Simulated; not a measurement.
# RbNbS3 (model cell, started as cubic perovskite with Nb in the octahedra): following an unstable mode

Aim: this structure of RbNbS3 (model cell, started as cubic perovskite with Nb in the octahedra) is to be tested for unstable modes, and one is followed downhill.

Method: DFT PBE, scalar-relativistic, plane waves, PAW; PAW set soft_1.

The structure was built from a prototype and need not be the compound's stable phase.

### 1. Starting point

The structure is cubic, space group Pm-3m (No. 221). Conventional cell: a = 4.902 Å, b = 4.902 Å, c = 4.902 Å, α = 90.00°, β = 90.00°, γ = 90.00°. Nearest to Rb lie 12 S at 3.47 Å. Nb has 6 S at 2.45 Å nearest. Nearest to S lie 2 Nb at 2.45 Å and 4 Rb at 3.47 Å. Farther neighbours and most contacts between anions are not listed.

### 2. Response at finite wavevector

The cell comes from relaxations at this level that are not shown. Stability and thermal properties need the whole zone. Linear response on a 2×2×2 q mesh gives force constants as far as a supercell of that size would.

input.yaml

```yaml
crystal:
  lattice:
    - [4.9016615543, 0.0, 0.0]
    - [0.0, 4.9016615543, 0.0]
    - [0.0, 0.0, 4.9016615543]
  atoms:
    - { symbol: Rb, position: [0.0, 0.0, 0.0] }
    - { symbol: Nb, position: [0.5, 0.5, 0.5] }
    - { symbol: S, position: [0.5, 0.5, 0.0] }
    - { symbol: S, position: [0.5, 0.0, 0.5] }
    - { symbol: S, position: [0.0, 0.5, 0.5] }
kpoints:
  mp_grid: { grid: [8, 8, 8] }
hamiltonian:
  xc: pbe
  pseudopotentials: { kind: paw, paw: { folder: soft_1 } }
scf:
  occupations: { method: methfessel_paxton, width: 0.2 }
output:
  eigenvalues: true
phonons:
  method: dfpt
  qmesh: [2, 2, 2]
  temperatures: { t_max: 1000, t_step: 50 }
  qpath:
    path:
      - [[0.0, 0.0, 0.0], [0.0, 0.5, 0.0], [0.5, 0.5, 0.0], [0.0, 0.0, 0.0], [0.5, 0.5, 0.5], [0.0, 0.5, 0.0]]
      - [[0.5, 0.5, 0.5], [0.5, 0.5, 0.0]]
    npoints: 10
```

The run is started by

```
$ dft run input.yaml --threads 4 --pin off --max-ram 16384MiB --backend cpu --events-out ev --progress --plain --runs-dir out
```

Numbers of over 12 decimals in the logs are rounded to 6 here.

The log of the run:

```text
Engine: dft, aarch64-unknown-linux-gnu
Pseudopotentials: kind: paw
Pseudopotential: Rb, paw, valence charge 9, recommended cutoff 420 eV (normal), soft_1/Rb.paw
Pseudopotential: Nb, paw, valence charge 13, recommended cutoff 420 eV (normal), soft_1/Nb.paw
Pseudopotential: S, paw, valence charge 6, recommended cutoff 420 eV (normal), soft_1/S.paw
Functional definition: PBE
  parameter kappa = 0.804
  parameter beta = 0.066725
  exchange = pbe_x(kappa = kappa, mu = beta*pi^2/3)
  correlation = pbe_c(beta = beta)
Crystal: 5 atoms, lattice volume = 117.769 Å³
Basis set: ecut = 420 eV, 2325 PW (Γ), exchange–correlation on 72×72×72 points (8 copies of the dense FFT grid, shifted against one another)
Bands: 25, of which v1, the nominal top of the filled ones, is band 20 counted from 1 (19 counted from 0)
Symmetry: 48 space group operations
k-points: 35 of 512
Non-local potential: Rb, projectors of the file, l = 0: 3, l = 1: 2, l = 2: 2
Non-local potential: Nb, projectors of the file, l = 0: 3, l = 1: 2, l = 2: 2, l = 3: 1
Non-local potential: S, projectors of the file, l = 0: 2, l = 1: 2, l = 2: 1
PAW form: soft (Blöchl's): semilocal exchange-correlation on the pseudo side does not see the compensation charge
PAW one-centre angular grid: Rb, 110 points (default); XC on 64 Gauss nodes
PAW one-centre angular grid: Nb, 590 points (default); XC on 64 Gauss nodes
PAW one-centre angular grid: S, 110 points (default); XC on 64 Gauss nodes
Initial density: superposition of atomic densities (chi_scale 0.1, normalization cell, long waves kept (reshape's long-wave potential 0.00 eV rms))
Initial wavefunctions: pseudopotential atomic-orbital guess
Functional: x = pbe(κ = 0.804, μ = 0.219515), c = pbe(β = 0.066725)
SCF iter   1: F=—  HF=-10532.555901 eV  |F-HF|=—  |Δ(HF+E_count)|=         —  Δρ=5.74e-2  dr2=8.56e0  ethr=3.10e-3  ⟨swp⟩=6.5  Hψ=4536  notcnv=0
preconditioner: auto → Resta (q_TF=auto, 2.279 Å⁻¹)  ε∞=4.8  [insulator: Δε(μ)=0.582 eV  Ē_g=9.563 eV  σ=0.200 eV  W_gap=1.06  n_scr=26 (ndim 8)  ℏωp=18.7 eV  f_vac=0.000  D(μ)=-0.05/eV (n_scr^D=0)  ε∞_Penn≈4.8]
SCF iter   2: F=—  HF=-10530.951488 eV  |F-HF|=—  |Δ(HF+E_count)|=    1.60e0  S|Δr|=    0.00e0  Δρ=2.85e-2  dr2=1.59e0  ethr=3.10e-3  ⟨swp⟩=8.3  Hψ=8085  notcnv=0  defer=4
automatic band count: the SCF goes on with 30 bands, as 25 were too few: they end inside the smearing window of the response
preconditioner: auto → Kerker (q_TF=auto, 2.279 Å⁻¹)  [metal: Δε(μ)=0.038 eV  Ē_g=10.528 eV  σ=0.200 eV  W_gap=0.16  n_scr=26 (ndim 8)  ℏωp=18.7 eV  f_vac=0.000  D(μ)=4.99/eV (n_scr^D=32)]
SCF iter   3: F=—  HF=-10530.768557 eV  |F-HF|=—  |Δ(HF+E_count)|=   1.83e-1  S|Δr|=    0.00e0  Δρ=1.41e-2  dr2=3.50e-1  ethr=3.10e-3  ⟨swp⟩=2.0  Hψ=1492  notcnv=0  defer=24
SCF iter   4: F=—  HF=-10530.706063 eV  |F-HF|=—  |Δ(HF+E_count)|=   6.25e-2  S|Δr|=    0.00e0  Δρ=1.07e-2  dr2=3.03e-1  ethr=8.76e-4  ⟨swp⟩=2.1  Hψ=1586  notcnv=0  defer=24
SCF iter   5: F=—  HF=-10530.664904 eV  |F-HF|=—  |Δ(HF+E_count)|=   4.12e-2  S|Δr|=    0.00e0  Δρ=1.67e-3  dr2=7.67e-3  ethr=7.59e-4  ⟨swp⟩=1.3  Hψ=989  notcnv=0  defer=28
SCF iter   6: F=—  HF=-10530.664470 eV  |F-HF|=—  |Δ(HF+E_count)|=   4.34e-4  S|Δr|=    0.00e0  Δρ=1.61e-3  dr2=7.82e-3  ethr=1.92e-5  ⟨swp⟩=2.3  Hψ=1547  notcnv=0  defer=75
SCF iter   7: F=—  HF=-10530.663640 eV  |F-HF|=—  |Δ(HF+E_count)|=   8.31e-4  S|Δr|=    0.00e0  Δρ=8.82e-4  dr2=2.32e-3  ethr=1.92e-5  ⟨swp⟩=1.0  Hψ=912  notcnv=0  defer=75
SCF iter   8: F=—  HF=-10530.663311 eV  |F-HF|=—  |Δ(HF+E_count)|=   3.29e-4  S|Δr|=    0.00e0  Δρ=1.65e-4  dr2=8.90e-5  ethr=5.79e-6  ⟨swp⟩=1.1  Hψ=919  notcnv=0  defer=75
SCF iter   9: F=—  HF=-10530.663300 eV  |F-HF|=—  |Δ(HF+E_count)|=   1.12e-5  S|Δr|=    0.00e0  Δρ=3.58e-5  dr2=2.86e-6  ethr=2.23e-7  ⟨swp⟩=2.4  Hψ=1335  notcnv=0  defer=75
SCF iter  10: F=—  HF=-10530.663298 eV  |F-HF|=—  |Δ(HF+E_count)|=   1.46e-6  S|Δr|=    0.00e0  Δρ=7.68e-6  dr2=1.33e-7  ethr=7.16e-9  ⟨swp⟩=2.2  Hψ=1271  notcnv=0  defer=129
[...]
SCF 1 converged in 14 iterations: F = -10530.663298 eV  dr2 = 1.48e-12
  greatest PAW one-centre occupation: 0.998 electrons in one spin orbital (limit 2), on the Nb atom at site 1 (counted from 0), in its partial waves of l = 0
Initial density: read from a saved state, or passed on in memory by an earlier SCF of this step, an earlier step, the calling program or the single point that the run made first
iter 1 solved again at ethr=1.22e-6 eV; its pass at ethr=3.10e-3 eV (dr2=4.88e-4 eV) is discarded
SCF iter   1: F=—  HF=-10530.663301 eV  |F-HF|=—  |Δ(HF+E_count)|=         —  Δρ=2.10e-6  dr2=4.34e-9  ethr=1.22e-6  ⟨swp⟩=3.1  Hψ=6856  notcnv=0
eigensolver tolerance schedule: the retry pair's looser diagonalisation over-reported the residual by 112369.52 of it (diagonalisation noise at an unbounded share of the residual, at the tolerance the schedule requests for it); recorded, not acted on — ethr = c·dr2/N_el stays at c = 1.0e-1
preconditioner: auto → Kerker (q_TF=auto, 2.279 Å⁻¹)  [metal: Δε(μ)=0.089 eV  Ē_g=8.235 eV  σ=0.200 eV  W_gap=0.36  n_scr=26 (ndim 8)  ℏωp=18.7 eV  f_vac=0.008  D(μ)=2.46/eV (n_scr^D=18)]
SCF iter   2: F=—  HF=-10530.663298 eV  |F-HF|=—  |Δ(HF+E_count)|=   2.54e-6  S|Δr|=    0.00e0  Δρ=9.62e-7  dr2=7.93e-10  ethr=1.09e-11  ⟨swp⟩=4.3  Hψ=2842  notcnv=0
SCF iter   3: F=—  HF=-10530.663298 eV  |F-HF|=—  |Δ(HF+E_count)|=  6.00e-11  S|Δr|=    0.00e0  Δρ=6.59e-7  dr2=3.88e-10  ethr=1.98e-12  ⟨swp⟩=1.0  Hψ=876  notcnv=0
SCF iter   4: F=—  HF=-10530.663298 eV  |F-HF|=—  |Δ(HF+E_count)|=  4.91e-11  S|Δr|=    0.00e0  Δρ=3.11e-7  dr2=9.60e-11  ethr=1.00e-12  ⟨swp⟩=1.0  Hψ=875  notcnv=0
SCF iter   5: F=—  HF=-10530.663298 eV  |F-HF|=—  |Δ(HF+E_count)|=  7.28e-12  S|Δr|=    0.00e0  Δρ=2.50e-7  dr2=6.15e-11  ethr=1.00e-12  ⟨swp⟩=1.0  Hψ=875  notcnv=0
SCF iter   6: F=—  HF=-10530.663298 eV  |F-HF|=—  |Δ(HF+E_count)|=  5.46e-12  S|Δr|=    0.00e0  Δρ=1.88e-7  dr2=3.51e-11  ethr=1.00e-12  ⟨swp⟩=1.0  Hψ=875  notcnv=0
SCF iter   7: F=—  HF=-10530.663298 eV  |F-HF|=—  |Δ(HF+E_count)|=  1.82e-12  S|Δr|=    0.00e0  Δρ=1.60e-7  dr2=2.56e-11  ethr=1.00e-12  ⟨swp⟩=1.0  Hψ=875  notcnv=0
SCF iter   8: F=—  HF=-10530.663298 eV  |F-HF|=—  |Δ(HF+E_count)|=    0.00e0  S|Δr|=    0.00e0  Δρ=1.41e-7  dr2=1.99e-11  ethr=1.00e-12  ⟨swp⟩=1.0  Hψ=875  notcnv=0
SCF iter   9: F=-10530.663298 eV  HF=-10530.663298 eV  |F-HF|=3.64e-12  |Δ(HF+E_count)|=  1.82e-12  S|Δr|=    0.00e0  Δρ=5.18e-8  dr2=2.76e-12  ethr=1.00e-12  ⟨swp⟩=1.9  Hψ=2065  notcnv=0
SCF 2 converged in 9 iterations: F = -10530.663298 eV  dr2 = 2.76e-12
phonons: the bands overlap, so this run is a metal and interpolates without the dipole-dipole term. If the crystal is really an insulator or semiconductor, its LO-TO splitting is missing
NSCF: frozen V_eff on 35 k-points
WARN: eigensolver did not converge in 3 slots of this pass, the one above among them; of largest residual over every band (k=10): 1 band(s) unlocked (lowest unlocked band 29, counted from 0; max residual 8.84e-5 eV among the unlocked bands, 8.84e-5 eV over every band); of lowest unlocked band (k=10): band 29
NSCF: frozen V_eff on 125 k-points
DFPT response loops at q = (0, 0, 0) (fractional): preconditioner auto → Kerker (q_TF=auto, 2.279 Å⁻¹) (partly filled bands, converged f_vac=0.008); β = 1.00, the filter's whole step (`scf.mixing.beta` (0.50) is not read by the response loops under this deck's `scf.mixing.preconditioner`; to damp them name `kerker` or `kerker_dos`, under which they read `scf.mixing.beta`, and type it under 1.00, their step now; both keys bind the ground state too); Broyden in place of MSR1
NSCF: frozen V_eff on 250 k-points
DFPT response loops at q = (0, 0, -0.5) (fractional): mixed as the last ones told, above
NSCF: frozen V_eff on 250 k-points
DFPT response loops at q = (0, -0.5, -0.5) (fractional): mixed as the last ones told, above
NSCF: frozen V_eff on 250 k-points
DFPT response loops at q = (-0.5, -0.5, -0.5) (fractional): mixed as the last ones told, above
SCF converged after 14 iterations
Stability not checked: this state was not tested for a lower state beside it, because cold or Methfessel-Paxton smearing, or corrected tetrahedra, fill the levels in a way that the test cannot read (fill_not_monotonic; see scf.lower_state_search)
Free energy (F): -10530.663298 eV
Harris-Foulkes:  -10530.663298 eV  (|F-HF|=1.82e-12)
Internal energy: -10530.661311 eV  (E = F + TS)
E sigma→0 (E₀):  -10530.662801 eV
Entropy (-TS):   -0.001987 eV (-0.397 meV/atom)
Fermi energy:    6.973216 eV
Step filling:    the computed levels leave a gap of 0.0888 eV = 0.4 smearing widths at the electron count; against every level under it full and every level over it empty, smearing changes F+E_penalty+E_count by +3.075 meV and its σ→0 estimate by +3.572 meV
--- Per-component energies (eV) ---
  E_band       = -254.807752
  E_kinetic    = 868.779232
  E_local      = -2058.959140  (includes V_loc(G=0)·N_el)
  E_nonlocal   = 382.538471
  E_hartree    = 657.866260
  E_xc         = -556.504265
  E_vxc        = -577.849743  (∫ρ·V_xc dr)
  E_paw        = -7528.764428  (= ΣΔE_a)
  E_vpaw       = -185.049067  (= ΣTr[D̂ρ^β])
  E_aug_tail   = 0.000026  (compensation charges beyond the density's cutoff)
  E_ewald      = -2295.617467
  E_smearing   = -0.001987  (= −TS)
  E_closure    = -0.000000  (closes the sum)
  Σ components = -10530.663298   (vs F -10530.663298, Δ=0.00e0)
--- Band table (eV; the first three rows and the last of 35) ---
  k-point 0: bands = [... 16 lower, 5.8205, 6.3276, 6.3276, 6.3276, 6.5210, 6.5210, 6.5210, 8.2866, ... 6 higher]
  k-point 1: bands = [... 16 lower, 5.7366, 5.9912, 6.2794, 6.2794, 6.3359, 7.0893, 7.0893, 8.2946, ... 6 higher]
  k-point 2: bands = [... 16 lower, 5.2969, 5.5499, 6.2339, 6.2339, 6.3563, 7.8950, 7.8950, 8.3103, ... 6 higher]
  k-point 34: bands = [... 16 lower, 3.1086, 7.0838, 7.0838, 7.0838, 9.2923, 9.2923, 9.2923, 11.8792, ... 6 higher]
--- Phonons (Γ-DFPT): 4 representative perturbations + reference (Σ response iterations 12) ---
  ASR residual: 4.733e-5 → 0.000e0 eV/Å²; symmetrization residual: 2.063e-6 eV/Å²
  ASR residual per site (eV/Å²): 6.03e-6 4.73e-5 1.12e-5 1.12e-5 1.12e-5
  Γ frequencies (cm⁻¹): -58.89 -58.89 -58.89 0.00 0.00 0.00 95.52 95.52 95.52 141.52 141.52 141.52 284.96 284.96 284.96
--- Phonons (arbitrary-q DFPT): 4 irreducible q on the 2×2×2 mesh ---
  q = [0.0000, 0.0000, 0.0000] (star 1, of the zone-centre solve; hermiticity 6.33e-7, symmetrization 1.01e-12): -58.89 -58.89 -58.89 -0.00 -0.00 0.00 95.52 95.52 95.52 141.52 141.52 141.52 284.96 284.96 284.96
  q = [0.0000, 0.0000, -0.5000] (star 3, 9 solved perturbations in 975 linear systems a pass and spin channel, the states on 125 of 512 k-point pairs; hermiticity 5.68e-7, symmetrization 1.47e-13): -61.20 -61.20 71.43 71.43 78.59 100.45 100.45 148.88 158.04 167.49 167.49 228.19 271.97 271.97 373.45
  q = [0.0000, -0.5000, -0.5000] (star 3, 9 solved perturbations in 975 linear systems a pass and spin channel, the states on 125 of 512 k-point pairs; hermiticity 4.70e-7, symmetrization 9.20e-14): -73.28 -71.48 67.58 70.60 70.60 74.91 156.26 156.26 163.43 163.43 217.53 217.57 217.57 253.44 412.73
  q = [-0.5000, -0.5000, -0.5000] (star 1, 4 solved perturbations in 350 linear systems a pass and spin channel, the states on 125 of 512 k-point pairs; hermiticity 1.65e-7, symmetrization 1.27e-13): -237.79 -237.79 60.68 60.68 60.68 74.53 74.53 74.53 207.65 207.65 207.65 214.83 214.83 214.83 440.34
  sum rule: each row above includes the acoustic sum rule's correction from the zone centre's row sums; it moved no ω² by more than (0.37 cm⁻¹)²
  mesh force constants: q→R imaginary residual 4.77e-18; ASR residual 4.733e-5 → 0.000e0 eV/Å²; symmetrization residual 1.155e-14 eV/Å²
  interpolated dispersion: 62 rows × 15 modes
  density of states and harmonic sums: on the 14×14×14 q-mesh, interpolated from the force constants of a 2×2×2 supercell (no non-analytic term)
  largest difference from the sums on the solved wave vectors: F 3.01e-1 eV, S 4.23e-4 and C_V 1.27e-4 eV/K
  zero-point energy: 0.135513 eV/cell   skipped modes (ω ≤ 0): 154, of them read as no rigid motion or as one in doubt: 151 (1.075e0 modes/cell left out, lowest -237.79 cm⁻¹)   left out of the sums: 7.18e-2 of the cell's modes: C_V's classical limit lies that fraction below 3 k_B per atom; for a crystal, a wire or a layer, F and S can be off by more, and a phonons.interpolated_qmesh denser along its periods is the remedy for the sampling
```

Wall time 4 min (4 threads of Arm Neoverse V2, shared host); peak memory 1.3 GiB; 15 min of CPU time.

In the SCF lines HF is the Harris–Foulkes energy and dr2 the Hartree energy of the density residual, in eV; the loop may stop once dr2 is under the threshold and the program's other checks hold. Hψ counts applications of the Hamiltonian.

This step gave:

- volume per atom: 23.55 Å³
- gap on the k-mesh: 0 eV
- sum-rule residual before enforcement: 4.73e-5 eV/Å²
- lowest frequency on the path: -237.8 cm⁻¹
- point group: m-3m
- highest frequency on the path or at a solved wavevector: 440.3 cm⁻¹
- highest optical mode at the zone centre (no LO-TO term): 285.0 cm⁻¹
- lowest optical zone-centre mode: -58.89 cm⁻¹
- lowest mode on the q mesh (acoustic modes at Γ apart): -237.8 cm⁻¹

Frequencies (cm⁻¹) solved at each irreducible wavevector; negative means imaginary. Frequencies by wavevector, by row:

```tsv
q in reciprocal lattice units	star	mode 1	mode 2	mode 3	mode 4	mode 13	mode 14	mode 15
0 0 0	1	-58.9	-58.9	-58.9	0	285	285	285
0 0 -0.5	3	-61.2	-61.2	71.4	71.4	272	272	373.4
0 -0.5 -0.5	3	-73.3	-71.5	67.6	70.6	217.6	253.4	412.7
-0.5 -0.5 -0.5	1	-237.8	-237.8	60.7	60.7	214.8	214.8	440.3
```

Interpolated from a 2×2×2 q mesh. The phonon branches at the labelled points (cm⁻¹):

```tsv
point	branch 1	branch 2	branch 3	branch 4	branch 12	branch 13	branch 14	branch 15
Γ	-59	-59	-59	0	142	285	285	285
halfway	-56	-56	50	50	162	280	280	326
X	-61	-61	71	71	228	272	272	374
halfway	-66	64	68	73	202	226	264	396
M	-73	-72	68	71	218	218	253	413
halfway	-60	40	66	75	190	239	273	365
Γ	-59	-59	-59	0	142	285	285	285
halfway	40	40	74	88	192	217	217	400
R	-238	-238	61	61	215	215	215	440
halfway	39	47	70	73	197	203	224	422
X	-61	-61	71	71	228	272	272	374
jump to R	-238	-238	61	61	215	215	215	440
halfway	-176	-57	64	72	216	217	217	435
M	-73	-72	68	71	218	218	253	413
```

Symmetry leaves 4 wavevectors to solve. The lowest mode among them, the acoustic zeros apart, lies at q = (-0.5, -0.5, -0.5) and is imaginary, 237.8i cm⁻¹, so the energy falls along it.

### 3. The mode frozen in, largest atomic shift 0 Å

The mode followed lies at q = (-0.5, -0.5, -0.5) with frequency 237.8i cm⁻¹ and is 2-fold degenerate, the softest among the wavevectors solved. At small amplitude the distorted cell has space group no. 140 by a symmetry search on the positions. The undistorted cell that holds it gives the zero of energy on the same k mesh.

System of this step: RbNbS3 (model cell, started as cubic perovskite with Nb in the octahedra). It takes space group Pm-3m (No. 221, cubic). The conventional cell has a = 4.902 Å, b = 4.902 Å, c = 4.902 Å, α = 90.00°, β = 90.00°, γ = 90.00°. Rb has 12 S at 3.47 Å nearest. Nearest to Nb lie 6 S at 2.45 Å. Nearest to S lie 2 Nb at 2.45 Å and 4 Rb at 3.47 Å. Farther neighbours and most contacts between anions are not listed.

input.yaml, the sections that differ from step 2:

```yaml
crystal:
  lattice:
    - [4.9016615543, 4.9016615543, 0.0]
    - [4.9016615543, 0.0, 4.9016615543]
    - [4.9016615543, 0.0, -4.9016615543]
  atoms:
    - { symbol: Rb, position: [0.0, 0.5, 0.5] }
    - { symbol: Rb, position: [0.0, 0.0, 0.0] }
    - { symbol: Nb, position: [0.5, 0.25, 0.75] }
    - { symbol: Nb, position: [0.5, 0.75, 0.25] }
    - { symbol: S, position: [0.5, 0.5, 0.5] }
    - { symbol: S, position: [0.5, 0.0, 0.0] }
    - { symbol: S, position: [0.0, 0.0, 0.5] }
    - { symbol: S, position: [0.0, 0.5, 0.0] }
    - { symbol: S, position: [0.5, 0.0, 0.5] }
    - { symbol: S, position: [0.5, 0.5, 0.0] }
output:
  forces: true
  stress: true
  eigenvalues: true
# kpoints, hamiltonian, scf: as in step 2
# phonons: removed
```

The log of the run:

```text
[...]
Crystal: 10 atoms, lattice volume = 235.537 Å³
Basis set: ecut = 420 eV, 4645 PW (Γ), exchange–correlation on 96×96×96 points (8 copies of the dense FFT grid, shifted against one another)
Bands: 50, of which v1, the nominal top of the filled ones, is band 40 counted from 1 (39 counted from 0)
Symmetry: 96 space group operations
[...]
k-points: 29 of 512
[...]
k-point 0: bands = [... 36 lower, 6.3601, 6.5160, 6.5160, 6.5160, 7.0715, 7.0715, 7.0715, 8.3217, ... 6 higher]
  k-point 1: bands = [... 36 lower, 6.2799, 6.7919, 6.7919, 6.8398, 6.9561, 6.9561, 7.0099, 8.6153, ... 6 higher]
  k-point 2: bands = [... 36 lower, 6.0541, 6.6727, 6.6727, 6.8428, 7.2040, 7.2965, 7.2965, 8.9046, ... 6 higher]
  k-point 28: bands = [... 36 lower, 5.4941, 5.4941, 6.3365, 6.3365, 7.8906, 7.8906, 8.8451, 8.8451, ... 6 higher]
[key lines of the parts left out:]
SCF converged after 10 iterations
Free energy (F): -21061.341294 eV
Fermi energy:    6.923658 eV
P = ⅓ Tr σ = -0.0684 GPa (-0.684 kbar)
```

Wall time 6.5 s (4 threads); peak memory 0.74 GiB.

Numbers from this step:

- pressure: -0.06836 GPa
- energy from the undistorted cell: 0 meV/atom

The run ends at a pressure of -0.07 GPa.

### 4. The mode frozen in, largest atomic shift 0.08 Å

The atoms are moved along the unstable eigenvector, the largest shift by 0.08 Å, with the cell fixed.

input.yaml, the sections that differ from step 3:

```yaml
crystal:
  lattice:
    - [4.9016615543, 4.9016615543, 0.0]
    - [4.9016615543, 0.0, 4.9016615543]
    - [4.9016615543, 0.0, -4.9016615543]
  atoms:
    - { symbol: Rb, position: [0.0, 0.5, 0.5] }
    - { symbol: Rb, position: [0.0, 0.0, 0.0] }
    - { symbol: Nb, position: [0.5, 0.25, 0.75] }
    - { symbol: Nb, position: [0.5, 0.75, 0.25] }
    - { symbol: S, position: [0.5, 0.5, 0.5] }
    - { symbol: S, position: [0.5, 0.0, 0.0] }
    - { symbol: S, position: [0.0163209963, -0.0081604981, 0.4918395019] }
    - { symbol: S, position: [-0.0163209963, 0.5081604981, 0.0081604981] }
    - { symbol: S, position: [0.5, 0.0081604981, 0.5081604981] }
    - { symbol: S, position: [0.5, 0.4918395019, -0.0081604981] }
# kpoints, hamiltonian, scf, output: as in step 3
```

The log of the run:

```text
[...]
Crystal: 10 atoms, lattice volume = 235.537 Å³
Basis set: ecut = 420 eV, 4645 PW (Γ), exchange–correlation on 96×96×96 points (8 copies of the dense FFT grid, shifted against one another)
Bands: 50, of which v1, the nominal top of the filled ones, is band 40 counted from 1 (39 counted from 0)
Symmetry: 16 space group operations
[...]
k-points: 59 of 512
[...]
k-point 0: bands = [... 36 lower, 6.3260, 6.5267, 6.5267, 6.5268, 7.1360, 7.1360, 7.2567, 8.3120, ... 5 higher]
  k-point 1: bands = [... 36 lower, 6.2796, 6.5855, 6.7027, 6.7528, 7.0808, 7.1038, 7.2541, 8.6061, ... 5 higher]
  k-point 2: bands = [... 36 lower, 6.0627, 6.5636, 6.6478, 6.7857, 7.2836, 7.3516, 7.4443, 8.9306, ... 5 higher]
  k-point 58: bands = [... 36 lower, 5.4946, 5.4946, 6.3433, 6.3433, 7.9111, 7.9111, 8.8794, 8.8794, ... 5 higher]
[key lines of the parts left out:]
SCF converged after 11 iterations
Free energy (F): -21061.364685 eV
Fermi energy:    6.927677 eV
P = ⅓ Tr σ = 0.3769 GPa (3.769 kbar)
```

Run time: 14 s. Hardware: 4 threads; peak memory 0.9 GiB; 54 s of CPU time.

This step gave:

* pressure: 0.3769 GPa
* gap on the k-mesh: 0.2048 eV
* energy from the undistorted cell: -2.999 meV/atom

The energy, extrapolated to zero smearing, is -3.00 meV/atom against the undistorted cell.

The run ends at a pressure of 0.38 GPa, with forces up to 0.071 eV/Å.

(Part 1 of 3 ends here.)

[Logs are printed without paths, hosts, clocks, repeated set-up lines and the standing remarks that a program may print on its own settings, such as how far it seeks lower states.]

[Hosts, paths, dates, database ids (printed as entryN), source tags and the programs' standing remarks are cut or masked in the printed files.]
